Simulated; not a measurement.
# The perfect SiC wire along [111], 12 atoms a period, H-terminated, part 2 of 4

What gap, if any, does the SiC wire along [111], 12 atoms a period, H-terminated have, and how does it change with the functional and under strain?

DFT PBE, plane waves, PAW; relaxation of a wire's period (the session's first sound run).

So far. Step 2 (Relaxing the period): The cell's length comes to 7.740 Å with spin left out.

**3. The perfect wire**

This step: DFT PBE, plane waves, PAW; bands of a perfect wire.

At the relaxed period the bands are computed along the axis; those that cross an energy going forward count the channels that a perfect wire would open there.

input.yaml reads:

```yaml
crystal:
  lattice:
    - [12.298, 0.0, 0.0]
    - [0.0, 12.818, 0.0]
    - [0.0, 0.0, 7.7400247513]
  atoms:
    - { symbol: Si, position: [0.370562235, 0.516812458, 0.003890583] }
    - { symbol: Si, position: [0.624831398, 0.513693086, 0.003388384] }
    - { symbol: C, position: [0.373583343, 0.504799077, 0.246764095] }
    - { symbol: C, position: [0.622514249, 0.516464407, 0.247498859] }
    - { symbol: H, position: [0.505022704, 0.332325214, 0.276171219] }
    - { symbol: H, position: [0.541272108, 0.717981711, 0.261857831] }
    - { symbol: H, position: [0.736081447, 0.702640495, 0.281452756] }
    - { symbol: H, position: [0.302252008, 0.459128353, 0.287957201] }
    - { symbol: H, position: [0.363778975, 0.583315127, 0.302590597] }
    - { symbol: H, position: [0.696487145, 0.475594208, 0.292225445] }
    - { symbol: Si, position: [0.5012545, 0.443651605, 0.336718735] }
    - { symbol: Si, position: [0.63123291, 0.653353763, 0.337218952] }
    - { symbol: C, position: [0.504921569, 0.444167167, 0.580832161] }
    - { symbol: C, position: [0.618838452, 0.656857076, 0.580085929] }
    - { symbol: H, position: [0.397422885, 0.633809919, 0.60949098] }
    - { symbol: H, position: [0.616090068, 0.256665171, 0.614913872] }
    - { symbol: H, position: [0.727436448, 0.41075668, 0.595180302] }
    - { symbol: H, position: [0.431025435, 0.403165647, 0.625553996] }
    - { symbol: H, position: [0.613248788, 0.738970729, 0.621221081] }
    - { symbol: H, position: [0.694617353, 0.625782637, 0.635955546] }
    - { symbol: Si, position: [0.499821256, 0.581349842, 0.670050108] }
    - { symbol: Si, position: [0.624068155, 0.368457573, 0.670589362] }
    - { symbol: C, position: [0.49845657, 0.578011661, 0.914162502] }
    - { symbol: C, position: [0.633462963, 0.377022541, 0.91344621] }
    - { symbol: H, position: [0.273592196, 0.579192822, 0.94808768] }
    - { symbol: H, position: [0.357220406, 0.409712332, 0.928626091] }
    - { symbol: H, position: [0.723413863, 0.572483519, 0.942820569] }
    - { symbol: H, position: [0.49835536, 0.659911256, 0.958889731] }
    - { symbol: H, position: [0.567510943, 0.329626632, 0.969349] }
    - { symbol: H, position: [0.710369848, 0.340605928, 0.954604337] }
kpoints:
  mp_grid: { grid: [1, 1, 11] }
  band_path: { path: ["Γ", Z], npoints: 50 }
scf:
  occupations: { method: fermi_dirac, width: 0.05 }
hamiltonian:
  xc: pbe
output:
  dos: { e_range: [-5, 4] }
  write_potential: true
  write_density: true
  volumetric_format: npy
  elf: true
```

On the command line:

```
$ dft run input.yaml --threads 4 --pin off --max-ram 16384MiB --backend cpu --events-out ev --progress --plain --runs-dir out
```

Numbers of over 12 decimals in the logs are rounded to 6 here.

The program printed:

```text
[...]
Crystal: 30 atoms, lattice volume = 1220.105 Å³
Basis set: ecut = 420 eV, 23823 PW (Γ)
Bands: 63, of which v1, the nominal top of the filled ones, is band 33 counted from 1 (32 counted from 0)
Symmetry: 1 space group operations
[...]
k-points: 6 of 11 (time reversal used)
[...]
SCF iter   1: F=—  HF=-5609.757415 eV  |F-HF|=—  |Δ(HF+E_count)|=         —  Δρ=1.89e-3  dr2=5.08e-2  ethr=1.77e-3  ⟨swp⟩=8.2  Hψ=2319  notcnv=0  defer=64
[...]
SCF iter   7: F=-5609.770271 eV  HF=-5609.770271 eV  |F-HF|=1.01e-7  |Δ(HF+E_count)|=   6.00e-7  Δρ=2.18e-6  dr2=5.89e-8  ethr=1.52e-10  ⟨swp⟩=21.3  Hψ=2878  notcnv=0
SCF 1 converged in 7 iterations: F = -5609.770271 eV  dr2 = 5.89e-8
[...]
NSCF: frozen V_eff on 51 k-points
WARN: The output density's exchange-correlation potential varies sharply where the density is thin. Do not read a vacuum level from v_tot or v_xc, or from such a field of the output density. On a cell that repeats whose density bears no net charge and no dipole along the vacuum's axis use v_es (v_loc + v_h of the components); under efield.dipole_correction with no amplitude use v_es + v_field, which holds any externa [...]
SCF converged after 7 iterations
Free energy (F): -5609.770271 eV
[...]
Internal energy: -5609.770271 eV  (E = F + TS)
E sigma→0 (E₀):  -5609.770271 eV
Fermi energy:    -2.070336 eV
[...]
--- Band table (eV; the first three rows and the last of 6) ---
  k-point 0: bands = [... 29 lower, -5.5409, -5.0043, -5.0026, -4.5787, 0.4425, 0.9038, 0.9663, 1.0831, ... 26 higher]
  k-point 1: bands = [... 29 lower, -5.4745, -5.0142, -4.9977, -4.6025, 0.4633, 0.9134, 0.9761, 1.1019, ... 26 higher]
  k-point 2: bands = [... 29 lower, -5.3510, -5.0295, -4.9986, -4.6729, 0.5213, 0.9348, 1.0037, 1.1546, ... 26 higher]
  k-point 5: bands = [... 29 lower, -5.1349, -5.1015, -5.0974, -5.0644, 0.7941, 0.8710, 1.0921, 1.3762, ... 26 higher]
```

Elapsed: 99 s, on 4 threads of Arm Neoverse V2, shared host; peak memory 3.4 GiB.

This step gave:

```yaml
band_gap: 5.021 eV
```

Electronic bands along the path, in eV, zero at the Fermi level:

| point | band 30 | band 31 | band 32 | band 33 | band 34 | band 35 | band 36 | band 37 |
| --- | --- | --- | --- | --- | --- | --- | --- | --- |
| Γ | -3.47 | -2.93 | -2.93 | -2.51 | 2.51 | 2.97 | 3.04 | 3.15 |
| halfway | -3.20 | -2.97 | -2.93 | -2.68 | 2.65 | 3.01 | 3.11 | 3.28 |
| Z | -3.05 | -3.04 | -3.02 | -3.01 | 2.90 | 2.91 | 3.16 | 3.46 |

ELF in the cb plane at fractional x = 0.619, with atoms of Si and C and H within 0.2 Å of it. It is the smooth field of the valence electrons, not physical close to the nuclei.

Ten even steps from '_' (0.00 × 1e-1) to '@' (9.99 × 1e-1), each cell a mean:
```
____________________________________________
____________________________________________
__________________________......____________
________________________::++****--..________
________........______::##@@@@@@##::________
______::--====--......==@@@@@@@@##::________
______::++****++----++**%%@@@@%%++..________
______..--++==--::##%%##====**++--__________
______..--==--::::##@@##----**++--________..
::::::==**%%%%##++==++**++****++::____::----
::--##%%##**##%%**::......::::..____..--==--
::--%%@@**..--**++..________________..::::..
====**##**++****==..____..::::......--++##**
%%++::::--======::____::--====::==**####%%@@
**==..______....______::--::::::++@@%%++--++
##==..______..________::--------++%%%%**++##
**==..____..::..____::**%%@@@@%%++====++**##
--..________..______++@@@@@@@@@@##..__..::--
__________________..##@@@@@@@@@@##..________
__________________..**@@@@@@@@@@##..________
____________________==%%@@@@@@%%++__________
____________________..--******==..__________
__________________________....______________
____________________________________________
```
Columns run along c (7.7 Å), rows up along b (12.8 Å). Atoms in or near the plane, at fractional coordinates: Si at (0.00, 0.51), C at (0.25, 0.52), Si at (0.34, 0.65), C at (0.58, 0.66), H at (0.61, 0.26), H at (0.62, 0.74), Si at (0.67, 0.37), C at (0.91, 0.38).

Valence density in the cb plane at fractional x = 0.619, with atoms of Si and C and H within 0.2 Å of it. It is the smooth field of the valence electrons, not physical close to the nuclei.

Ten even steps from '0' (0.0 e/Å³) to '9' (1.8 e/Å³), each cell a mean:
```
0000000000000000000000
0000000000000000000000
0000000000000000000000
0000000000000000000000
0000000000000000000000
0000000000001331000000
0000011111124962000000
0000011112469962000000
0000111012479962000000
1001233321123321000011
1123577420000000000111
0135899510000000000110
2123465310000000000122
3100111100001111112465
3100000000001110246898
3100000000001111234787
1000000000001442111222
0000000000002762000000
0000000000001220000000
0000000000000000000000
0000000000000000000000
0000000000000000000000
0000000000000000000000
0000000000000000000000
```
Columns run along c (7.7 Å), rows up along b (12.8 Å). Atoms in or near the plane, at fractional coordinates: Si at (0.00, 0.51), C at (0.25, 0.52), Si at (0.34, 0.65), C at (0.58, 0.66), H at (0.61, 0.26), H at (0.62, 0.74), Si at (0.67, 0.37), C at (0.91, 0.38).

Electrostatic potential energy in the cb plane at fractional x = 0.619, with atoms of Si and C and H within 0.2 Å of it. With pseudopotentials it is smooth inside the atoms' cores, unlike the true potential.

Ten even steps from '_' (-57 eV) to '@' (2 eV), each cell a mean:
```
@@@@@@@@@@@@@@@@@@@@@@@@@@@@@@@@@@@@@@@@@@@@
@@@@@@@@@@@@@@@@@@@@@@@@@@@@@@@@@@@@@@@@@@@@
@@@@@@@@@@@@@@@@@@@@@@@@@@@@@@@@@@@@@@@@@@@@
@@@@@@@@@@@@@@@@@@@@@@@@@@@@@@@@@@@@@@@@@@@@
@@@@@@@@@@@@@@@@@@@@@@@@@@@@@@@@@@@@@@@@@@@@
@@@@@@@@@@@@@@@@@@@@@@@@@@****@@@@@@@@@@@@@@
@@@@@@@@@@%%##**##%%@@@@##==++%%@@@@@@@@@@@@
@@@@@@@@%%**::__..++##++....++%%@@@@@@@@@@@@
@@@@@@@@%%**..____==##++..__++%%@@@@@@@@@@@@
%%%%@@@@@@%%**++++##%%%%####%%@@@@@@@@@@@@%%
::--##%%**--==##%%@@@@@@@@@@@@@@@@@@@@%%**--
____++##::____**@@@@@@@@@@@@@@@@@@@@@@##--__
::==##%%##==++%%@@@@@@@@@@@@@@@@@@@@@@%%**--
%%%%@@@@@@@@@@@@@@@@@@@@%%##++++##%%%%##**##
%%@@@@@@@@@@@@@@@@@@@@@@##::____::##**..__::
%%@@@@@@@@@@@@@@@@@@@@@@##--____::####==::==
@@@@@@@@@@@@@@@@@@@@@@@@%%##****##%%@@@@%%@@
@@@@@@@@@@@@@@@@@@@@@@@@%%::++%%@@@@@@@@@@@@
@@@@@@@@@@@@@@@@@@@@@@@@@@##%%@@@@@@@@@@@@@@
@@@@@@@@@@@@@@@@@@@@@@@@@@@@@@@@@@@@@@@@@@@@
@@@@@@@@@@@@@@@@@@@@@@@@@@@@@@@@@@@@@@@@@@@@
@@@@@@@@@@@@@@@@@@@@@@@@@@@@@@@@@@@@@@@@@@@@
@@@@@@@@@@@@@@@@@@@@@@@@@@@@@@@@@@@@@@@@@@@@
@@@@@@@@@@@@@@@@@@@@@@@@@@@@@@@@@@@@@@@@@@@@
```
Columns run along c (7.7 Å; values clipped at the 3rd and 97th percentile), rows up along b (12.8 Å). Atoms in or near the plane, at fractional coordinates: Si at (0.00, 0.51), C at (0.25, 0.52), Si at (0.34, 0.65), C at (0.58, 0.66), H at (0.61, 0.26), H at (0.62, 0.74), Si at (0.67, 0.37), C at (0.91, 0.38).

The gap is 5.02 eV, with spin left out.

**4. Levels at the same atoms, k-mesh 1×1×8**

This step: DFT LDA, plane waves, PAW; bands of a perfect wire at the PBE geometry.

The atoms stay at the PBE geometry and the functional changes. At fixed atoms LDA and the gradient-corrected functionals usually give like bands; this run checks that. Against the first PBE run of this kind, the mesh along the wire has 8 points against 11.

input.yaml: that of step 3 with these lines changed.

```diff
@@ -37,3 +37,3 @@
 kpoints:
-  mp_grid: { grid: [1, 1, 11] }
+  mp_grid: { grid: [1, 1, 8] }
   band_path: { path: ["Γ", Z], npoints: 50 }
@@ -42,8 +42,2 @@
 hamiltonian:
-  xc: pbe
-output:
-  dos: { e_range: [-5, 4] }
-  write_potential: true
-  write_density: true
-  volumetric_format: npy
-  elf: true
+  xc: lda
```

The program printed:

```text
[...]
Crystal: 30 atoms, lattice volume = 1220.105 Å³
Basis set: ecut = 420 eV, 23823 PW (Γ)
Bands: 63, of which v1, the nominal top of the filled ones, is band 33 counted from 1 (32 counted from 0)
Symmetry: 1 space group operations
[...]
k-points: 5 of 8 (time reversal used)
[...]
SCF iter   1: F=—  HF=-5392.865327 eV  |F-HF|=—  |Δ(HF+E_count)|=         —  Δρ=4.32e-3  dr2=1.82e-1  ethr=1.77e-3  ⟨swp⟩=8.2  Hψ=1930  notcnv=0  defer=57
[...]
SCF iter   7: F=-5392.835109 eV  HF=-5392.835109 eV  |F-HF|=1.83e-8  |Δ(HF+E_count)|=   7.41e-7  Δρ=2.36e-6  dr2=7.87e-8  ethr=1.52e-10  ⟨swp⟩=21.8  Hψ=2425  notcnv=0
SCF 1 converged in 7 iterations: F = -5392.835109 eV  dr2 = 7.87e-8
[...]
SCF converged after 7 iterations
Free energy (F): -5392.835109 eV
[...]
Internal energy: -5392.835109 eV  (E = F + TS)
E sigma→0 (E₀):  -5392.835109 eV
Fermi energy:    -2.257668 eV
[...]
--- Band table (eV; the first three rows and the last of 5) ---
  k-point 0: bands = [... 29 lower, -5.6333, -5.0912, -5.0898, -4.7097, 0.1951, 0.6856, 0.7264, 0.9462, ... 26 higher]
  k-point 1: bands = [... 29 lower, -5.5294, -5.1044, -5.0849, -4.7547, 0.2396, 0.6981, 0.7479, 0.9728, ... 26 higher]
  k-point 2: bands = [... 29 lower, -5.3803, -5.1263, -5.0919, -4.8863, 0.3555, 0.7057, 0.8094, 1.0314, ... 26 higher]
  k-point 4: bands = [... 29 lower, -5.2383, -5.1876, -5.1737, -5.1724, 0.6116, 0.6186, 0.8522, 1.1289, ... 26 higher]
```

The job ended after 92 s (4 threads; peak memory 3.3 GiB; 6.1 min of CPU time).

Numbers from this step:

- band gap: 4.905 eV

The electronic bands at the labelled points (eV, zero at the Fermi level):

| point | band 30 | band 31 | band 32 | band 33 | band 34 | band 35 | band 36 | band 37 |
| --- | --- | --- | --- | --- | --- | --- | --- | --- |
| Γ | -3.38 | -2.83 | -2.83 | -2.45 | 2.45 | 2.94 | 2.98 | 3.20 |
| halfway | -3.12 | -2.87 | -2.83 | -2.63 | 2.61 | 2.96 | 3.07 | 3.29 |
| Z | -2.98 | -2.93 | -2.92 | -2.91 | 2.87 | 2.88 | 3.11 | 3.39 |

The gap is 4.90 eV, against 5.02 eV under PBE at the relaxed period.

**5. Levels at the same atoms, k-mesh 1×1×8 (run 2)**

This step: DFT PBEsol, plane waves, PAW; bands of a perfect wire at the PBE geometry.

The atoms stay at the PBE geometry and the functional changes. At fixed atoms LDA and the gradient-corrected functionals usually give like bands; this run checks that. Against the first PBE run of this kind, the mesh along the wire has 8 points against 11.

input.yaml: that of step 4 with these lines changed.

```diff
@@ -42,2 +42,2 @@
 hamiltonian:
-  xc: lda
+  xc: pbesol
```

The program printed:

```text
[...]
Crystal: 30 atoms, lattice volume = 1220.105 Å³
Basis set: ecut = 420 eV, 23823 PW (Γ)
Bands: 63, of which v1, the nominal top of the filled ones, is band 33 counted from 1 (32 counted from 0)
Symmetry: 1 space group operations
[...]
k-points: 5 of 8 (time reversal used)
[...]
--- Band table (eV; the first three rows and the last of 5) ---
  k-point 0: bands = [... 29 lower, -5.5054, -4.9614, -4.9598, -4.5598, 0.4023, 0.8701, 0.9214, 1.0844, ... 26 higher]
  k-point 1: bands = [... 29 lower, -5.3996, -4.9760, -4.9544, -4.6050, 0.4464, 0.8846, 0.9419, 1.1183, ... 26 higher]
  k-point 2: bands = [... 29 lower, -5.2434, -5.0000, -4.9617, -4.7376, 0.5609, 0.8996, 1.0049, 1.2054, ... 26 higher]
  k-point 4: bands = [... 29 lower, -5.0963, -5.0668, -5.0440, -5.0426, 0.8158, 0.8235, 1.0861, 1.3627, ... 26 higher]
[key lines of the parts left out:]
SCF converged after 7 iterations
Free energy (F): -5493.729747 eV
Fermi energy:    -2.079354 eV
```

Elapsed: 94 s, on 4 threads; peak memory 3.3 GiB.

The electronic bands at the labelled points (eV, zero at the Fermi level):

| point | band 30 | band 31 | band 32 | band 33 | band 34 | band 35 | band 36 | band 37 |
| --- | --- | --- | --- | --- | --- | --- | --- | --- |
| Γ | -3.43 | -2.88 | -2.88 | -2.48 | 2.48 | 2.95 | 3.00 | 3.16 |
| halfway | -3.16 | -2.92 | -2.88 | -2.66 | 2.64 | 2.98 | 3.08 | 3.28 |
| Z | -3.02 | -2.99 | -2.96 | -2.96 | 2.90 | 2.90 | 3.17 | 3.44 |

The gap is 4.96 eV, against 5.02 eV under PBE at the relaxed period.

**6. Levels at the same atoms, cutoff 500 eV, k-mesh 1×1×8**

This step: DFT r2SCAN, plane waves, PAW; bands of a perfect wire at the PBE geometry.

The atoms stay at the PBE geometry and the functional changes. r2SCAN also reads the kinetic-energy density; it often gives larger moments and wider gaps than PBE, at a higher cost. Against the first PBE run of this kind, the cutoff is 500 eV against 420 and the mesh along the wire has 8 points against 11.

input.yaml: that of step 5 with these lines changed.

```diff
@@ -42,2 +42,2 @@
 hamiltonian:
-  xc: pbesol
+  xc: r2scan
```

The program printed:

```text
[...]
Crystal: 30 atoms, lattice volume = 1220.105 Å³
Basis set: ecut = 500 eV, 30983 PW (Γ), exchange–correlation on 360×384×240 points (64 copies of the dense FFT grid, shifted against one another)
Bands: 63, of which v1, the nominal top of the filled ones, is band 33 counted from 1 (32 counted from 0)
Symmetry: 1 space group operations
[...]
k-points: 5 of 8 (time reversal used)
[...]
--- Band table (eV; the first three rows and the last of 5) ---
  k-point 0: bands = [... 29 lower, -5.8331, -5.2677, -5.2661, -4.8081, 0.7801, 1.2767, 1.3115, 1.5698, ... 26 higher]
  k-point 1: bands = [... 29 lower, -5.7158, -5.2833, -5.2610, -4.8553, 0.8293, 1.2879, 1.3322, 1.5987, ... 26 higher]
  k-point 2: bands = [... 29 lower, -5.5456, -5.3088, -5.2700, -4.9944, 0.9574, 1.2953, 1.3971, 1.6674, ... 26 higher]
  k-point 4: bands = [... 29 lower, -5.3971, -5.3712, -5.3558, -5.3541, 1.2268, 1.2341, 1.4894, 1.7791, ... 26 higher]
[key lines of the parts left out:]
SCF converged after 7 iterations
Free energy (F): -5635.543576 eV
Fermi energy:    -2.013732 eV
```

It took 2.8 min on 4 threads; peak memory 5.5 GiB; 11 min of CPU time.

The gap is 5.59 eV, against 5.02 eV under PBE at the relaxed period.

**7. Comparing the runs**

Times are for 4 threads of Arm Neoverse V2, shared host. Results by setting:

| no. | level | band gap (eV) | time | memory (GiB) |
| --- | --- | --- | --- | --- |
| 1 | LDA | 4.905 | 92 s | 3.3 |
| 2 | PBEsol | 4.962 | 94 s | 3.3 |
| 3 | r2SCAN | 5.588 | 2.8 min | 5.5 |

(Part 2 of 4 ends here.)

[Logs are printed without paths, hosts, clocks, repeated set-up lines and the standing remarks that a program may print on its own settings, such as how far it seeks lower states.]

[Hosts, paths, dates, database ids (printed as entryN), source tags and the programs' standing remarks are cut or masked in the printed files.]
